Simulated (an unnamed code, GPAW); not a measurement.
# 1T-CaI2 bilayer, AB in an electric field, part 2 of 3

How does 1T-CaI2 bilayer, AB screen a perpendicular field?

GPAW 26.7.0 and the unnamed code; unnamed-code plane waves; layer without images along its normal, relaxation of atoms and in-plane cell, with D3(BJ) dispersion (the session's first sound run).

So far. Step 2 (Relaxing the atoms): The relaxation lowered the energy of the cell by 0.135 eV.

### 3. Plane waves, PBE

With the geometry fixed, the planar mean of the potential gives the vacuum level on each side.

This step: GPAW, PAW setups; slab in vacuum (GPAW 26.7.0).

The cell differs from the one that the last finished run ended in (c 43.294 → 26.565 Å).

File run.py:

```python
import json
import numpy as np
from ase import Atoms
from gpaw import GPAW, PW

slab = Atoms(
    ['I', 'Ca', 'I', 'I', 'Ca', 'I'],
    positions=[
        [2.21916, 1.28124, 8.00000],
        [-0.00000, -0.00000, 9.79043],
        [0.00000, 2.56247, 11.57429],
        [-0.00000, 0.00000, 14.99043],
        [0.00000, 2.56247, 16.77429],
        [2.21916, 1.28124, 18.56472]],
    cell=[[4.43833, -0.0, 0.0], [-2.21916, 3.84371, -0.0], [0.0, -0.0, 26.5647]],
    pbc=[True, True, False])

slab.calc = GPAW(mode=PW(400), xc='PBE', kpts={'size': (9, 9, 1), 'gamma': True},
                 occupations={'name': 'fermi-dirac', 'width': 0.05}, nbands='140%',
                 convergence={'density': 1e-05}, maxiter=200,
                 poissonsolver={'dipolelayer': 'xy'},
                 symmetry={'tolerance': 1e-3}, txt='slab.txt')
result = {}
energy = slab.get_potential_energy()
fermi = slab.calc.get_fermi_level()
v = slab.calc.get_electrostatic_potential().mean((0, 1)) - fermi
n = slab.calc.get_pseudo_density().mean((0, 1))
L = slab.cell[2, 2]
z = np.arange(len(v)) * L / len(v)
low, high = slab.positions[:, 2].min(), slab.positions[:, 2].max()
below, above = np.interp([low - 5.8, high + 5.8], z, v)
slopes = [np.interp(x, z, np.gradient(v, z)) for x in (low - 5.8, high + 5.8)]
eps = np.array([[slab.calc.get_eigenvalues(k, s) for k in range(len(slab.calc.get_ibz_k_points()))]
                for s in range(slab.calc.get_number_of_spins())]) - fermi
top, bottom = eps[eps < 0].max(), eps[eps > 0].min()
dipole = slab.get_dipole_moment()[2]
print(f'energy {energy:.4f} eV, Fermi level {fermi:.4f} eV, dipole {dipole:.5f} e A')
print(f'potential 5.8 A off the faces, from the Fermi level: lower {below:.4f} eV, upper {above:.4f} eV')
print(f'slope of the potential there: lower {slopes[0]:.5f}, upper {slopes[1]:.5f} eV/A')
print(f'nearest levels on the mesh: {top:.4f} and {bottom:.4f} eV')
print('magnetic moment', round(slab.get_magnetic_moment(), 3))
result.update(energy=energy, fermi=fermi, dipole=dipole, below=below, above=above, slopes=slopes, edges=[top, bottom],
              z=z.tolist(), v=v.tolist(), n=n.tolist(), positions=slab.positions.tolist(),
              forces=slab.get_forces(apply_constraint=False).tolist(), moments=slab.get_magnetic_moments().tolist())
json.dump(result, open('result.json', 'w'))
```

Started as:

```sh
$ OMP_NUM_THREADS=1 OPENBLAS_NUM_THREADS=1 python run.py
```

The log of the run:

```text
energy -19.8251 eV, Fermi level 0.2118 eV, dipole 0.00047 e A
potential 5.8 A off the faces, from the Fermi level: lower 4.2464 eV, upper 4.2464 eV
slope of the potential there: lower -0.00005, upper 0.00005 eV/A
nearest levels on the mesh: -2.3808 and 1.3116 eV
magnetic moment 0.0
```

This step gave:

* dipole along the normal: 4.69e-4 e·Å
* levels nearest the Fermi level on the mesh: -2.381, 1.312 eV from the Fermi level
* upper work function: 4.246 eV
* lower work function: 4.246 eV
* upper ionisation energy: 6.627 eV

The electrostatic potential energy of an electron (without an applied field's), less the Fermi level, planar mean oscillates, so the rows of the table below give means over windows of 1 Å about each position, cut where the curve ends. Its maxima inside the range that stand out by 2 % of the span (Å: eV): 8.9: -2.53, 10.6: -2.57, 13.3: 3.64, 15.9: -2.57, 17.6: -2.52. Its minima: 8.0: -13.1, 9.8: -8.88, 11.6: -13.2, 15.0: -13.2, 16.8: -8.88, 18.6: -13.1.

Table of electrostatic potential energy of an electron (without an applied field's), less the Fermi level, planar mean by z; means over each step:

| z (Å) | electrostatic potential energy of an electron (without an applied field's), less the Fermi level, planar mean (eV) |
| --- | --- |
| 0 | 4.25 |
| 1 | 4.25 |
| 2 | 4.25 |
| 3 | 4.25 |
| 4 | 4.25 |
| 5 | 4.24 |
| 6 | 4.07 |
| 7 | 1.00 |
| 8 | -10.1 |
| 9 | -3.97 |
| 10 | -6.56 |
| 11 | -6.41 |
| 12 | -6.46 |
| 13 | 3.06 |
| 14 | 0.839 |
| 15 | -10.2 |
| 16 | -4.05 |
| 17 | -6.49 |
| 18 | -6.45 |
| 19 | -6.28 |
| 20 | 3.29 |
| 21 | 4.20 |
| 22 | 4.24 |
| 23 | 4.25 |
| 24 | 4.25 |
| 25 | 4.25 |
| 26 | 4.25 |

The pseudo valence density, planar mean oscillates, so the rows of the table below give means over windows of 1 Å about each position, cut where the curve ends. Its maxima inside the range that stand out by 2 % of the span (Å: e/Å³): 7.4: 0.223, 8.5: 0.253, 9.8: 0.568, 11.1: 0.253, 12.1: 0.227, 14.5: 0.227, 15.5: 0.253, 16.8: 0.568, 18.1: 0.253, 19.1: 0.223. Its minima: 8.1: 0.125, 8.9: 0.198, 10.6: 0.199, 11.7: 0.130, 13.4: 0.0309, 14.9: 0.130, 15.9: 0.199, 17.6: 0.198, 18.5: 0.125.

Pseudo valence density, planar mean against z; means over each step:

| z (Å) | pseudo valence density, planar mean (e/Å³) |
| --- | --- |
| 4 | 2.2e-5 |
| 5 | 4.5e-4 |
| 6 | 0.00931 |
| 7 | 0.115 |
| 8 | 0.181 |
| 9 | 0.255 |
| 10 | 0.411 |
| 11 | 0.212 |
| 12 | 0.175 |
| 13 | 0.0556 |
| 14 | 0.120 |
| 15 | 0.182 |
| 16 | 0.259 |
| 17 | 0.407 |
| 18 | 0.211 |
| 19 | 0.174 |
| 20 | 0.0450 |
| 21 | 0.00255 |
| 22 | 1.2e-4 |
| 23 | 6.0e-6 |

Force by atom:

| atom | x (eV/Å) | y (eV/Å) | z (eV/Å) | size |
| --- | --- | --- | --- | --- |
| I1 | 0.0000 | 0.0000 | -0.0986 | 0.0986 |
| Ca2 | 0.0000 | 0.0000 | -0.0361 | 0.0361 |
| I3 | 0.0000 | 0.0000 | 0.0025 | 0.0025 |
| I4 | 0.0000 | 0.0000 | -0.0024 | 0.0024 |
| Ca5 | 0.0000 | 0.0000 | 0.0361 | 0.0361 |
| I6 | 0.0000 | 0.0000 | 0.0985 | 0.0985 |

The layer is gapped, so the Fermi level lies somewhere inside the gap, set by smearing and numerics, and these work functions are no property of the material; the band edges below the vacuum level are. The potential is flat to 4.8e-5 eV/Å where it is read, so the vacuum is wide enough. The geometry is the other program's minimum (found with a dispersion term); here the largest force on a free atom is 0.099 eV/Å.

### 4. Field on

A uniform field along the normal polarises the slab; the atoms stay fixed, so this is the electronic response alone.

run.py, as its differences from that of step 3:

```diff
@@ -4,2 +4,3 @@
 from gpaw import GPAW, PW
+from gpaw.external import ConstantElectricField
 
@@ -21,2 +22,3 @@
                  poissonsolver={'dipolelayer': 'xy'},
+                 external=ConstantElectricField(-0.2, [0, 0, 1]),
                  symmetry={'tolerance': 1e-3}, txt='slab.txt')
```

The log of the run:

```text
energy -19.8444 eV, Fermi level -0.1165 eV, dipole -0.19313 e A
potential 5.8 A off the faces, from the Fermi level: lower 3.5516 eV, upper 5.6003 eV
slope of the potential there: lower -0.00003, upper 0.00007 eV/A
nearest levels on the mesh: -1.8861 and 1.5163 eV
magnetic moment 0.0
```

Numbers from this step:

| Quantity | Value |
| --- | --- |
| dipole along the normal | -0.1931 e·Å |
| levels nearest the Fermi level on the mesh | -1.886, 1.516 eV from the Fermi level |
| potential below the slab, the applied field's own ramp left out | 3.552 eV from the Fermi level |
| potential above the slab, the applied field's own ramp left out | 5.600 eV from the Fermi level |

The electrostatic potential energy of an electron (without an applied field's), less the Fermi level, planar mean oscillates, so the rows of the table below give means over windows of 1 Å about each position, cut where the curve ends. Its maxima inside the range that stand out by 2 % of the span (Å: eV): 8.9: -2.83, 10.6: -2.63, 13.3: 3.96, 15.9: -1.86, 17.6: -1.57, 24.5: 5.60. Its minima: 8.0: -13.5, 9.8: -9.06, 11.6: -13.1, 15.0: -12.6, 16.8: -8.04, 18.6: -11.9.

Electrostatic potential energy of an electron (without an applied field's), less the Fermi level, planar mean against z; means over each step:

z (Å), electrostatic potential energy of an electron (without an applied field's), less the Fermi level, planar mean (eV) and a bar from the least value:
```
        0        3.9 ###########################
        1        3.6 ##########################
        2        3.6 ##########################
        3        3.6 ##########################
        4        3.6 ##########################
        5        3.5 ##########################
        6        3.4 ##########################
        7        0.4 ####################
        8      -10.6 
        9       -4.3 ############
       10       -6.7 #######
       11       -6.4 ########
       12       -6.3 ########
       13        3.4 ##########################
       14        1.2 ######################
       15       -9.6 ##
       16       -3.3 #############
       17       -5.6 #########
       18       -5.4 ##########
       19       -5.1 ##########
       20        4.6 ############################
       21        5.5 ##############################
       22        5.6 ##############################
       23        5.6 ##############################
       24        5.6 ##############################
       25        5.6 ##############################
       26        5.5 ##############################
```

Force by atom:

| atom | x (eV/Å) | y (eV/Å) | z (eV/Å) | size |
| --- | --- | --- | --- | --- |
| I1 | 0.000 | 0.000 | -0.055 | 0.055 |
| Ca2 | 0.000 | 0.000 | -0.125 | 0.125 |
| I3 | 0.000 | 0.000 | 0.048 | 0.048 |
| I4 | 0.000 | 0.000 | 0.041 | 0.041 |
| Ca5 | 0.000 | 0.000 | -0.053 | 0.053 |
| I6 | 0.000 | 0.000 | 0.145 | 0.145 |

The dipole is now -0.193 e Å, against 4.7e-4 in the run without a field.

### 5. In a field

run.py, as its differences from that of step 4:

```diff
@@ -22,3 +22,3 @@
                  poissonsolver={'dipolelayer': 'xy'},
-                 external=ConstantElectricField(-0.2, [0, 0, 1]),
+                 external=ConstantElectricField(-0.1, [0, 0, 1]),
                  symmetry={'tolerance': 1e-3}, txt='slab.txt')
```

The log of the run:

```text
energy -19.8299 eV, Fermi level -0.1133 eV, dipole -0.09655 e A
potential 5.8 A off the faces, from the Fermi level: lower 4.0598 eV, upper 5.0839 eV
slope of the potential there: lower -0.00004, upper 0.00006 eV/A
nearest levels on the mesh: -1.9873 and 1.5947 eV
magnetic moment 0.0
```

This step gave:

```yaml
dipole_along_the_normal: -0.09655 e·Å
levels_nearest_the_fermi_level_on_the_mesh: -1.987, 1.595 eV from the Fermi level
potential_below_the_slab_the_applied_field_s_own_ramp_left_out: 4.060 eV from the Fermi level
potential_above_the_slab_the_applied_field_s_own_ramp_left_out: 5.084 eV from the Fermi level
```

The electrostatic potential energy of an electron (without an applied field's), less the Fermi level, planar mean oscillates, so the rows of the table below give means over windows of 1 Å about each position, cut where the curve ends. Its maxima inside the range that stand out by 2 % of the span (Å: eV): 8.9: -2.52, 10.6: -2.44, 13.3: 3.96, 15.9: -2.05, 17.6: -1.88. Its minima: 8.0: -13.1, 9.8: -8.81, 11.6: -13.0, 15.0: -12.8, 16.8: -8.30, 18.6: -12.3.

The electrostatic potential energy of an electron (without an applied field's), less the Fermi level, planar mean by z; means over each step:

z (Å), electrostatic potential energy of an electron (without an applied field's), less the Fermi level, planar mean (eV) and a bar from the least value:
```
        0        4.3 ############################
        1        4.1 ############################
        2        4.1 ############################
        3        4.1 ############################
        4        4.1 ############################
        5        4.1 ############################
        6        3.9 ############################
        7        0.9 ######################
        8      -10.2 
        9       -4.0 ############
       10       -6.5 #######
       11       -6.2 ########
       12       -6.2 ########
       13        3.4 ###########################
       14        1.2 ######################
       15       -9.7 #
       16       -3.5 #############
       17       -5.9 ########
       18       -5.8 #########
       19       -5.5 #########
       20        4.1 ############################
       21        5.0 ##############################
       22        5.1 ##############################
       23        5.1 ##############################
       24        5.1 ##############################
       25        5.1 ##############################
       26        5.0 ##############################
```

Force by atom:

| atom | x (eV/Å) | y (eV/Å) | z (eV/Å) | size |
| --- | --- | --- | --- | --- |
| I1 | 0.000 | 0.000 | -0.076 | 0.076 |
| Ca2 | 0.000 | 0.000 | -0.081 | 0.081 |
| I3 | 0.000 | 0.000 | 0.025 | 0.025 |
| I4 | 0.000 | 0.000 | 0.020 | 0.020 |
| Ca5 | 0.000 | 0.000 | -0.009 | 0.009 |
| I6 | 0.000 | 0.000 | 0.121 | 0.121 |

The dipole is now -0.0965 e Å, against 4.7e-4 in the run without a field.

### 6. In a field

run.py, as its differences from that of step 5:

```diff
@@ -22,3 +22,3 @@
                  poissonsolver={'dipolelayer': 'xy'},
-                 external=ConstantElectricField(-0.1, [0, 0, 1]),
+                 external=ConstantElectricField(-0.05, [0, 0, 1]),
                  symmetry={'tolerance': 1e-3}, txt='slab.txt')
```

The log of the run:

```text
energy -19.8263 eV, Fermi level -0.1369 eV, dipole -0.04827 e A
potential 5.8 A off the faces, from the Fermi level: lower 4.3392 eV, upper 4.8512 eV
slope of the potential there: lower -0.00004, upper 0.00005 eV/A
nearest levels on the mesh: -2.0078 and 1.6482 eV
magnetic moment 0.0
```

Table of electrostatic potential energy of an electron (without an applied field's), less the Fermi level, planar mean by z:

| z (Å) | electrostatic potential energy of an electron (without an applied field's), less the Fermi level, planar mean (eV) |
| --- | --- |
| 0.0 | 4.60 |
| 0.5 | 4.34 |
| 1.0 | 4.34 |
| 1.5 | 4.34 |
| 2.0 | 4.34 |
| 2.5 | 4.34 |
| 3.0 | 4.34 |
| 3.5 | 4.34 |
| 4.0 | 4.34 |
| 4.5 | 4.34 |
| 5.0 | 4.33 |
| 5.5 | 4.31 |
| 6.0 | 4.22 |
| 6.5 | 3.79 |
| 7.0 | 1.95 |
| 7.5 | -4.73 |
| 8.0 | -12.9 |
| 8.5 | -6.24 |
| 9.0 | -2.38 |
| 9.5 | -6.54 |
| 10.0 | -7.45 |
| 10.5 | -2.58 |
| 11.0 | -5.08 |
| 11.5 | -12.7 |
| 12.0 | -6.15 |
| 12.5 | 1.52 |
| 13.0 | 3.75 |
| 13.5 | 3.86 |
| 14.0 | 2.06 |
| 14.5 | -4.72 |
| 15.0 | -12.7 |
| 15.5 | -5.89 |
| 16.0 | -2.21 |
| 16.5 | -6.49 |
| 17.0 | -7.03 |
| 17.5 | -2.22 |
| 18.0 | -4.91 |
| 18.5 | -12.5 |
| 19.0 | -5.65 |
| 19.5 | 1.92 |
| 20.0 | 4.17 |
| 20.5 | 4.70 |
| 21.0 | 4.82 |
| 21.5 | 4.84 |
| 22.0 | 4.85 |
| 22.5 | 4.85 |
| 23.0 | 4.85 |
| 23.5 | 4.85 |
| 24.0 | 4.85 |
| 24.5 | 4.85 |
| 25.0 | 4.85 |
| 25.5 | 4.85 |
| 26.0 | 4.85 |

### 7. Field on

run.py, as its differences from that of step 6:

```diff
@@ -22,3 +22,3 @@
                  poissonsolver={'dipolelayer': 'xy'},
-                 external=ConstantElectricField(-0.05, [0, 0, 1]),
+                 external=ConstantElectricField(0.05, [0, 0, 1]),
                  symmetry={'tolerance': 1e-3}, txt='slab.txt')
```

The log of the run:

```text
energy -19.8263 eV, Fermi level -0.1372 eV, dipole 0.04827 e A
potential 5.8 A off the faces, from the Fermi level: lower 4.8515 eV, upper 4.3395 eV
slope of the potential there: lower -0.00005, upper 0.00004 eV/A
nearest levels on the mesh: -2.0075 and 1.6485 eV
magnetic moment 0.0
```

### 8. Field on

run.py, as its differences from that of step 7:

```diff
@@ -22,3 +22,3 @@
                  poissonsolver={'dipolelayer': 'xy'},
-                 external=ConstantElectricField(0.05, [0, 0, 1]),
+                 external=ConstantElectricField(0.1, [0, 0, 1]),
                  symmetry={'tolerance': 1e-3}, txt='slab.txt')
```

The log of the run:

```text
energy -19.8299 eV, Fermi level -0.1144 eV, dipole 0.09655 e A
potential 5.8 A off the faces, from the Fermi level: lower 5.0850 eV, upper 4.0609 eV
slope of the potential there: lower -0.00006, upper 0.00004 eV/A
nearest levels on the mesh: -1.9863 and 1.5958 eV
magnetic moment 0.0
```

The dipole is now 0.0965 e Å, against 4.7e-4 in the run without a field.

### 9. In a field

run.py, as its differences from that of step 8:

```diff
@@ -22,3 +22,3 @@
                  poissonsolver={'dipolelayer': 'xy'},
-                 external=ConstantElectricField(0.1, [0, 0, 1]),
+                 external=ConstantElectricField(0.2, [0, 0, 1]),
                  symmetry={'tolerance': 1e-3}, txt='slab.txt')
```

The log of the run:

```text
energy -19.8444 eV, Fermi level -0.1183 eV, dipole 0.19313 e A
potential 5.8 A off the faces, from the Fermi level: lower 5.6021 eV, upper 3.5534 eV
slope of the potential there: lower -0.00007, upper 0.00003 eV/A
nearest levels on the mesh: -1.8843 and 1.5181 eV
magnetic moment 0.0
```

The dipole is now 0.193 e Å, against 4.7e-4 in the run without a field.

[end of part 2 of 3]

[Logs are printed without paths, hosts, clocks, repeated set-up lines and the standing remarks that a program may print on its own settings, such as how far it seeks lower states.]

[Hosts, paths, dates, database ids (printed as entryN), source tags and the programs' standing remarks are cut or masked in the printed files.]
